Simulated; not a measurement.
# Quasiparticle gap of InSe/InSe (GaSe type multilayer), part 2 of 3

Wanted: the gap of InSe/InSe (GaSe type multilayer) with a many-body correction, and the time that it takes.

PBEsol, then G0W0 on it, plane waves, PAW. Known limits of the many-body steps: finite bands, screening cutoff and k mesh; no spin-orbit coupling in G0W0; d shells not analysed; screening cutoff under 40 eV in some runs.

So far. Step 2 (Relaxing the structure): The program's warnings for this run: band table not solved further.

## 3. The PBEsol band structure

Levels along a band path and on the mesh show where this functional puts the band edges.

This step: DFT, PBEsol, plane waves, PAW.

The cell differs from the one that the last finished run ended in (c 54.800 → 50.300 Å).

input.yaml

```yaml
crystal:
  lattice:
    - [3.9535541565, 0.0, 0.0]
    - [-1.9767770782, 3.4238783348, 0.0]
    - [0.0, 0.0, 50.3]
  atoms:
    - { symbol: In, position: [0.3333333333, 0.6666666667, 0.4460873894] }
    - { symbol: In, position: [0.3333333333, 0.6666666667, 0.3913623869] }
    - { symbol: Se, position: [0.6666666667, 0.3333333333, 0.4718284051] }
    - { symbol: Se, position: [0.6666666667, 0.3333333333, 0.3655531428] }
    - { symbol: In, position: [0.6666666667, 0.3333333333, 0.6086376131] }
    - { symbol: In, position: [0.6666666667, 0.3333333333, 0.5539126106] }
    - { symbol: Se, position: [0.3333333333, 0.6666666667, 0.6344468572] }
    - { symbol: Se, position: [0.3333333333, 0.6666666667, 0.5281715949] }
  periodic: [true, true, false]
kpoints:
  mp_grid: { grid: [6, 6, 1] }
  band_path:
    path:
      - [0, 0, 0]
      - [0.5, 0, 0]
      - [0.3333333333333, 0.3333333333333, 0]
      - [0, 0, 0]
    npoints: 10
hamiltonian:
  xc: pbesol
scf:
  occupations: { method: fermi_dirac, width: 0.02 }
  n_extra_bands: 6
output:
  eigenvalues: true
  forces: true
  stress: true
  write_density: true
  write_potential: true
  elf: true
  volumetric_format: npy
```

Launch:

```sh
$ dft run input.yaml --threads 3 --pin off --max-ram 92160MiB --backend cuda --events-out ev --progress --plain --runs-dir out --devices 1 --max-vram 13GiB
```

Numbers of over 12 decimals in the logs are rounded to 6 here.

The program printed:

```text
[...]
GPUs: using 1 of 1 available (devices: 1).
[...]
GPU FFT provider: cuFFT
GPU libraries: cuBLAS 13.8.2, cuFFT 12.4.0, cuSOLVER 12.3.4
Crystal: 8 atoms, lattice volume = 680.885 Å³
Basis set: ecut = 420 eV, 13465 PW (Γ), exchange–correlation on 54×54×720 points (8 copies of the dense FFT grid, shifted against one another)
Bands: 64, of which v1, the nominal top of the filled ones, is band 58 counted from 1 (57 counted from 0)
Symmetry: 12 space group operations
[...]
k-points: 7 of 36
[...]
GPU buffer pool allocated for 262440 grid points (all kernels)
[...]
SCF iter   1: F=—  HF=-43802.251578 eV  |F-HF|=—  |Δ(HF+E_count)|=         —  Δρ=2.65e-3  dr2=1.91e-1  ethr=1.77e-3  ⟨swp⟩=10.3  Hψ=2301  notcnv=0
[...]
SCF iter   9: F=-43802.217662 eV  HF=-43802.217662 eV  |F-HF|=1.30e-8  |Δ(HF+E_count)|=   1.64e-8  Δρ=1.99e-6  dr2=3.19e-8  ethr=8.62e-11  ⟨swp⟩=22.4  Hψ=4659  notcnv=0
SCF 1 converged in 9 iterations: F = -43802.217662 eV  dr2 = 3.19e-8
[...]
NSCF: frozen V_eff on 31 k-points
WARN: The output density's exchange-correlation potential varies sharply where the density is thin. Do not read a vacuum level from v_tot or v_xc, or from such a field of the output density. On a cell that repeats whose density bears no net charge and no dipole along the vacuum's axis use v_es (v_loc + v_h of the components); under efield.dipole_correction with no amplitude use v_es + v_field, which holds any externa [...]
SCF converged after 9 iterations
Free energy (F): -43802.217662 eV
[...]
Internal energy: -43802.217662 eV  (E = F + TS)
E sigma→0 (E₀):  -43802.217662 eV
Fermi energy:    -5.049738 eV
[...]
--- Forces (eV/Å), atoms counted from 1 ---
  atom   1  In     0.00000000     0.00000000    -0.02740848
  atom   2  In    -0.00000000     0.00000000    -0.05123886
  atom   3  Se     0.00000000     0.00000000    -0.00620827
  atom   4  Se     0.00000000    -0.00000000    -0.06251565
  atom   5  In     0.00000000    -0.00000000     0.05123886
  atom   6  In     0.00000000    -0.00000000     0.02740848
  atom   7  Se     0.00000000     0.00000000     0.06251565
  atom   8  Se    -0.00000000     0.00000000     0.00620827
  max |Σ_I F_I| component: 3.38e-17 eV/Å
--- 2D stress c σ (N/m, compression-positive) ---
        2.413515      -0.000000       0.000000
       -0.000000       2.413515       0.000000
        0.000000       0.000000       0.000000
  P = ½ c Tr σ = 2.4135 N/m
--- Band table (eV; the first three rows and the last of 7) ---
  k-point 0: bands = [... 54 lower, -6.3326, -6.2537, -6.2537, -5.7351, -4.4542, -3.6807, -3.0232, -2.9686, ... 2 higher]
  k-point 1: bands = [... 54 lower, -6.6426, -6.5239, -6.2133, -5.6814, -3.3680, -3.0915, -2.5098, -2.2984, ... 2 higher]
  k-point 2: bands = [... 54 lower, -7.1606, -7.0069, -6.4644, -6.3232, -3.7352, -3.4262, -3.2965, -3.0898, ... 2 higher]
  k-point 6: bands = [... 54 lower, -7.4910, -7.4910, -6.9500, -6.9500, -3.7855, -3.3944, -2.7683, -2.7683, ... 2 higher]
```

It took 9.1 s on 1 × NVIDIA H100 80GB HBM3 (shared by 6 runs) with 3 threads of AMD EPYC 7R13 (Zen 3), shared host; peak memory 1.3 GiB.

This step gave:

```yaml
filled_bands: 58
gap: 1.181 eV
valence_top_at: k = (0.067, 0.067, 0.000)
conduction_bottom_at: Γ
least_direct_gap: 1.281 eV
cell_height: 50.3 Å
thickness_between_outer_atoms: 13.53 Å
ionisation_potential_top_face: 5.636 eV
electron_affinity_top_face: 4.454 eV
```

Over mesh and path the gap is 1.181 eV, from k = (0.067, 0.067, 0.000) to k = Γ. The least direct gap found is 1.281 eV, at k = Γ. On the 6×6×1 mesh alone the same run gives 1.227 eV, so that mesh misses an edge of PBEsol: 1.227 − 1.181 = +0.046 eV. The program's warnings for this run: xc potential rough in thin density.

Electronic bands along the path, in eV, zero at the top of the highest nominally filled band:

| point | band 55 | band 56 | band 57 | band 58 | band 59 | band 60 | band 61 | band 62 |
| --- | --- | --- | --- | --- | --- | --- | --- | --- |
| Γ | -0.70 | -0.62 | -0.62 | -0.10 | 1.18 | 1.95 | 2.61 | 2.67 |
| halfway | -1.28 | -1.14 | -0.55 | -0.32 | 2.40 | 2.47 | 2.62 | 2.79 |
| M | -1.75 | -1.59 | -1.59 | -1.18 | 1.68 | 1.74 | 2.14 | 2.30 |
| halfway | -1.91 | -1.82 | -1.44 | -1.16 | 2.19 | 2.21 | 2.41 | 2.83 |
| K | -1.86 | -1.86 | -1.31 | -1.31 | 1.85 | 2.24 | 2.87 | 2.87 |
| halfway | -1.72 | -1.62 | -0.53 | -0.45 | 2.74 | 2.84 | 2.99 | 3.09 |
| Γ | -0.70 | -0.62 | -0.62 | -0.10 | 1.18 | 1.95 | 2.61 | 2.67 |

Electrostatic potential energy in the ca plane at fractional y = 0.333, with atoms of Se and In within 0.2 Å of it. With pseudopotentials it is smooth inside the atoms' cores, unlike the true potential.

Ten even steps from '0' (-24 eV) to '9' (0 eV), each cell a mean:
```
99999999999999999986446788899888765457999988
99999999999999999840002689999998720003899987
99999999999999999712430489999998502420699986
99999999999999999712430489999998503430699986
99999999999999999830101689999998710102899987
99999999999999999975336788899888763247999988
99999999999999999998877777888877777889999887
99999999999999999999887656788765578899999876
99999999999999999999887656788765578899999876
99999999999999999998887767888876678889999887
```
Columns run along c (16.0 Å, from fractional 0.22 to 0.54 of the cell; values clipped at the 3rd and 97th percentile), rows up along a (4.0 Å). Atoms in or near the plane, at fractional coordinates: Se at (0.47, 0.67), Se at (0.37, 0.67).

ELF in the ca plane at fractional y = 0.333, with atoms of Se and In within 0.2 Å of it. It is the smooth field of the valence electrons, not physical close to the nuclei.

Ten even steps from '0' (0.00) to '9' (0.86), each cell a mean:
```
00000000000000135788887532211223578887401244
00000000000001258999888752100124788899820012
00000000000001369997347752000025774369950012
00000000000001369997237752000025774269950012
00000000000001358999778752100024788789830012
00000000000000136889888632111123578888510244
00000000000000002356664322333322346654102566
00000000000000000001222222345322222210014777
00000000000000000001122222355332222110015777
00000000000000001345554222334322235543003577
```
Columns run along c (16.0 Å, from fractional 0.22 to 0.54 of the cell), rows up along a (4.0 Å). Atoms in or near the plane, at fractional coordinates: Se at (0.47, 0.67), Se at (0.37, 0.67).

## 4. One-shot GW

G0W0 replaces the xc potential by a self-energy built once from the orbitals of the start. Levels are corrected in the window of bands that the input names, at points of the mesh.

This step: G0W0 on PBEsol, plane waves, PAW.

input.yaml, the sections that differ from step 3:

```yaml
kpoints:
  mp_grid: { grid: [6, 6, 1] }
scf:
  occupations: { method: fixed }
  convergence: { dr2_threshold: 1.0e-10 }
gw:
  n_empty_bands: 905
  ecut_chi: 70.0
  qp_bands: [v2, c2]
  qp_kpoints: band_edges
  screening: { model: contour_deformation }
# crystal, hamiltonian: as in step 3
# output: removed
```

The program printed:

```text
GPUs: using 1 of 1 available (devices: 1).
[...]
GPU FFT provider: cuFFT
GPU libraries: cuBLAS 13.8.2, cuFFT 12.4.0, cuSOLVER 12.3.4
Crystal: 8 atoms, lattice volume = 680.885 Å³
Basis set: ecut = 420 eV, 13465 PW (Γ)
Bands: 70, of which v1, the nominal top of the filled ones, is band 58 counted from 1 (57 counted from 0)
Symmetry: 12 space group operations
[...]
k-points: 7 of 36
[...]
GPU buffer pool allocated for 262440 grid points (all kernels)
[...]
SCF iter   1: F=—  HF=-43802.249975 eV  |F-HF|=—  |Δ(HF+E_count)|=         —  Δρ=2.62e-3  dr2=1.85e-1  ethr=1.77e-3  ⟨swp⟩=6.7  Hψ=1808  notcnv=0  defer=68
[...]
SCF iter  12: F=-43802.217752 eV  HF=-43802.217752 eV  |F-HF|=3.35e-10  |Δ(HF+E_count)|=  4.22e-10  Δρ=5.03e-8  dr2=9.16e-11  ethr=1.00e-12  ⟨swp⟩=19.6  Hψ=3529  notcnv=0
SCF 1 converged in 12 iterations: F = -43802.217752 eV  dr2 = 9.16e-11
[...]
the band table was solved once the SCF had ended and its energy, with any forces and stress, was formed, with the checks that follow a solve (2375 applications of the Hamiltonian). They found nothing against the state; the energy, forces and stress were not computed again (output.eigenvalues in the input reference)
[...]
G₀W₀ screening: q 1/7
[... further progress lines ...]
SCF converged after 12 iterations
Free energy (F): -43802.217752 eV
[...]
Internal energy: -43802.217752 eV  (E = F + TS)
E sigma→0 (E₀):  -43802.217752 eV
Fermi energy:    -5.681331 eV
[...]
--- Band table (eV; the first three rows and the last of 7) ---
  k-point 0: bands = [... 54 lower, -6.3325, -6.2537, -6.2537, -5.7350, -4.4541, -3.6807, -3.0232, -2.9685, ... 8 higher]
  k-point 1: bands = [... 54 lower, -6.6426, -6.5239, -6.2132, -5.6813, -3.3679, -3.0915, -2.5097, -2.2983, ... 8 higher]
  k-point 2: bands = [... 54 lower, -7.1606, -7.0069, -6.4644, -6.3232, -3.7352, -3.4262, -3.2964, -3.0897, ... 8 higher]
  k-point 6: bands = [... 54 lower, -7.4910, -7.4910, -6.9499, -6.9499, -3.7854, -3.3944, -2.7683, -2.7683, ... 8 higher]
  ° read free of the cell's end (the report's vacuum.weakly_bound_levels)
--- G₀W₀: contour deformation, 7 samples at zero and on the imaginary axis and 2 off it, 36 q-points, 905 empty bands' worth ---
  eigenvalues of the whole cell's RPA ε∞ on this k-mesh (on a slab, of 1 + 4πα/V) = 1.2833, 3.4730, 3.4730; static W/v taken at q = 0 is 0.425552
  gw.qp_kpoints: band_edges: 6 of 7 stored k-points solved, in 1 pass; an edge of the gap read off the rows below is read off those points alone
    valence top: of the k-points left out ik 5 came nearest to being solved in a further pass, in band 58 (counted from 1, as in the quasiparticle table): it holds the edge there only if its correction is more favourable than any solved in that band by at least 0.864 eV; those differ by 0.149 eV
    conduction bottom: of the k-points left out ik 5 came nearest to being solved in a further pass, in band 59 (counted from 1, as in the quasiparticle table): it holds the edge there only if its correction is more favourable than any solved in that band by at least 0.893 eV; those differ by 0.353 eV
    ik  band        ε_KS         Σx   Σc(E_QP)       V_xc       Z   E_QP_lin       E_QP  E_QP is
     0    57     -6.2537   -18.1507     1.7248   -15.9998  0.7497    -6.6837    -6.6797  root
     0    58     -5.7350   -15.3504     1.0159   -13.9674  0.7541    -6.1047    -6.1021  root
     0    59     -4.4541   -10.4050    -2.9273   -13.8366  0.7783    -3.9458    -3.9498  root
     0    60     -3.6807   -10.3648    -3.0976   -14.0539  0.7679    -3.0860    -3.0892  root
     1    57     -6.2132   -15.6804     1.4157   -13.7625  0.7464    -6.7234    -6.7155  root
     1    58     -5.6813   -16.2157     1.2210   -14.5752  0.7538    -6.1044    -6.1008  root
     1    59     -3.3679   -10.8830    -3.2558   -14.7651  0.7670    -2.7332    -2.7417  root
     1    60     -3.0915   -10.6707    -3.3950   -14.7178  0.7622    -2.4276    -2.4393  root
     2    57     -6.4644   -15.6293     1.3743   -13.7617  0.7479    -6.9641    -6.9577  root
     2    58     -6.3232   -15.7613     1.3480   -13.9235  0.7494    -6.8190    -6.8130  root
     2    59     -3.7352    -7.4084    -3.3218   -11.1459  0.7816    -3.3161    -3.3194  root
     2    60     -3.4262    -9.7964    -3.4229   -13.8192  0.7704    -2.8183    -2.8263  root
     3    57     -7.2223   -17.5398     2.0042   -15.0318  0.7394    -7.7332    -7.7260  root
     3    58     -6.8157   -15.1227     1.3534   -13.2579  0.7493    -7.3338    -7.3270  root
     3    59     -3.9548    -8.0928    -3.1170   -11.5970  0.7779    -3.5648    -3.5676  root
     3    60     -3.8967    -9.4792    -3.3387   -13.3694  0.7785    -3.3396    -3.3452  root
     4    57     -6.1680   -15.8577     1.3513   -14.0201  0.7495    -6.6601    -6.6543  root
     4    58     -6.0862   -16.2030     1.3655   -14.3717  0.7503    -6.5568    -6.5518  root
     4    59     -2.8912   -10.6713    -3.5726   -14.9189  0.7608    -2.2037    -2.2161  root
     4    60     -2.7935    -8.5211    -3.5404   -12.5857  0.7669    -2.2624    -2.2693  root
     6    57     -6.9499   -15.6345     1.4922   -13.6259  0.7473    -7.4729    -7.4662  root
     6    58     -6.9499   -15.6345     1.4922   -13.6259  0.7473    -7.4729    -7.4662  root
     6    59     -3.7854    -6.8975    -3.1697   -10.3896  0.7799    -3.4610    -3.4630  root
     6    60     -3.3944    -7.3724    -3.2376   -10.9713  0.7721    -3.0299    -3.0331  root
```

The job ended after 1.7 min (1 × NVIDIA H100 80GB HBM3 (shared by 6 runs) with 3 threads; peak memory 4 GiB).

This step gave:

```
bands summed                                    : 963
plane waves in the screening matrix             : 939
q-points in the mesh                            : 36
G0W0 gap over the corrected points              : 2.151 eV
k of the valence top                            : 0, 0.1667, 0
k of the conduction bottom                      : 0, 0, 0
starting gap on the mesh                        : 1.227 eV
Z at the valence top                            : 0.7538
Z at the conduction bottom                      : 0.7783
least direct G0W0 gap over the corrected points : 2.152 eV
```

Over 6 of 7 irreducible mesh points the G0W0 gap is 2.151 eV, from k = (0.000, 0.167, 0.000) to k = Γ. The PBEsol gap of this run on the mesh is 1.227 eV. The two states that bound the G0W0 gap lie that far apart at the start, so the correction of the gap is 2.151 − 1.227 = +0.924 eV.

Labels follow the order of the start: v1 is the top filled band, c1 the lowest empty one; levels that stay degenerate share a row, the window can cut a multiplet, doubted levels are not marked in this list, bands outside the window were not corrected, and the list may be a part of the corrected levels. The levels before and after the correction (eV, zero at the valence-band top of each column):

|  | conduction bottom | valence top |
| --- | --- | --- |
| Kohn-Sham | 1.23 | 0.00 |
| G0W0 | 2.15 | 0.00 |

|  | level | occupation | energy (eV) |
| --- | --- | --- | --- |
| Kohn-Sham | Γ v2 | 2 | -0.572 |
| Kohn-Sham | Γ v1 | 2 | -0.054 |
| Kohn-Sham | Γ c1 | 0 | 1.227 |
| Kohn-Sham | Γ c2 | 0 | 2.001 |
| Kohn-Sham | (0 0.167 0) v2 | 2 | -0.532 |
| Kohn-Sham | (0 0.167 0) v1 | 2 | 0.000 |
| Kohn-Sham | (0 0.167 0) c1 | 0 | 2.313 |
| Kohn-Sham | (0 0.167 0) c2 | 0 | 2.590 |
| G0W0 | Γ v2 | 2 | -0.579 |
| G0W0 | Γ v1 | 2 | -0.001 |
| G0W0 | Γ c1 | 0 | 2.151 |
| G0W0 | Γ c2 | 0 | 3.012 |
| G0W0 | (0 0.167 0) v2 | 2 | -0.615 |
| G0W0 | (0 0.167 0) v1 | 2 | 0.000 |
| G0W0 | (0 0.167 0) c1 | 0 | 3.359 |
| G0W0 | (0 0.167 0) c2 | 0 | 3.662 |

The parts of the quasiparticle energy for the two states that bound the G0W0 gap, in eV on the run's own scale (QP = start + Σx + Σc − Vxc, with Σc at the quasiparticle energy):

| edge | k | band | start | Σx | Σc | Vxc | Z | QP |
| --- | --- | --- | --- | --- | --- | --- | --- | --- |
| valence top | (0.000, 0.167, 0.000) | 58 | −5.681 | −16.216 | 1.221 | −14.575 | 0.754 | −6.101 |
| conduction bottom | Γ | 59 | −4.454 | −10.405 | −2.927 | −13.837 | 0.778 | −3.950 |

(Continued in part 3 of 3.)

[Paths, hosts, dates, memory and timing lines, banners, echoed tables and standing remarks are left out of the program output.]

[Logs are printed without paths, hosts, clocks, repeated set-up lines and the standing remarks that a program may print on its own settings, such as how far it seeks lower states.]

[Runs of the session that timed out or met a known fault of the program may be left out.]

[Cells called generated may have been cut or substituted from an entry of the Crystallography Open Database or the Materials Project.]

[Hosts, paths, dates, database ids (printed as entryN), source tags and the programs' standing remarks are cut or masked in the printed files.]
